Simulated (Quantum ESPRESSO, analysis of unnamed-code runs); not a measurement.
Records of electronic-structure calculations.

### Vibrations at H_S in MgS (F-43m) from displaced atoms (Quantum ESPRESSO)

The cell holds 54 atoms: 27 Mg, 26 S and 1 H. Its edges and angles: a = 11.863 Å, b = 11.863 Å, c = 11.863 Å, α = 60.0°, β = 60.0°, γ = 60.0°. It derives from MgS. Nearest the centre at fractional (0.417, 0.417, 0.417): H28 at 0.02 Å, Mg45 at 2.43 Å, Mg27 at 2.45 Å, Mg29 at 2.46 Å, Mg33 at 2.46 Å, S40 at 3.92 Å, S46 at 3.92 Å, S12 at 3.92 Å. The cell carries charge +1.

| Property | Result |
| --- | --- |
| method | Quantum ESPRESSO plane-wave DFT, LDA, GBRV 1.5 LDA potentials; relaxation of all atoms of a defect supercell at fixed charge in a uniform background (and 2 further levels or steps) |
| program | Quantum ESPRESSO 7.5 and analysis of the unnamed code runs 0.2.0 |
| settings of one run | cutoff 612.256 eV, 221 bands, valence S: 6.0, H: 1.0, Mg: 10.0 e, potential kinds S: us, H: us, Mg: us, LDA form PZ81 |
| cost | 31 runs, 53 min in all on 4 MPI ranks of Arm Neoverse V1, shared host (the runs of this entry) |
| notes | The cell carries charge +1 in a uniform background. Limits: harmonic modes at zero temperature, one cell at the zone centre, and LDA’s own bond lengths, which move frequencies by a few per cent; hydrogen in a bridge or a short hydrogen bond is strongly anharmonic, and modes on the outer displaced atoms depend on the cut. |
| atoms displaced | 5 |
| highest modes | 530, 520 (2 modes), 306 (2 modes), 295 (4 modes) cm⁻¹ |
| highest mode lies on | H28, share 0.93 |

The highest mode lies at 530 cm⁻¹, with a share of 0.93 on H28. In the relaxed cell the nearest neighbours of H28 are Mg45 at 2.41 Å, Mg27 at 2.46 Å and Mg29 at 2.46 Å.

[Hosts, paths, dates, database ids (printed as entryN), source tags and the programs' standing remarks are cut or masked in the printed files.]
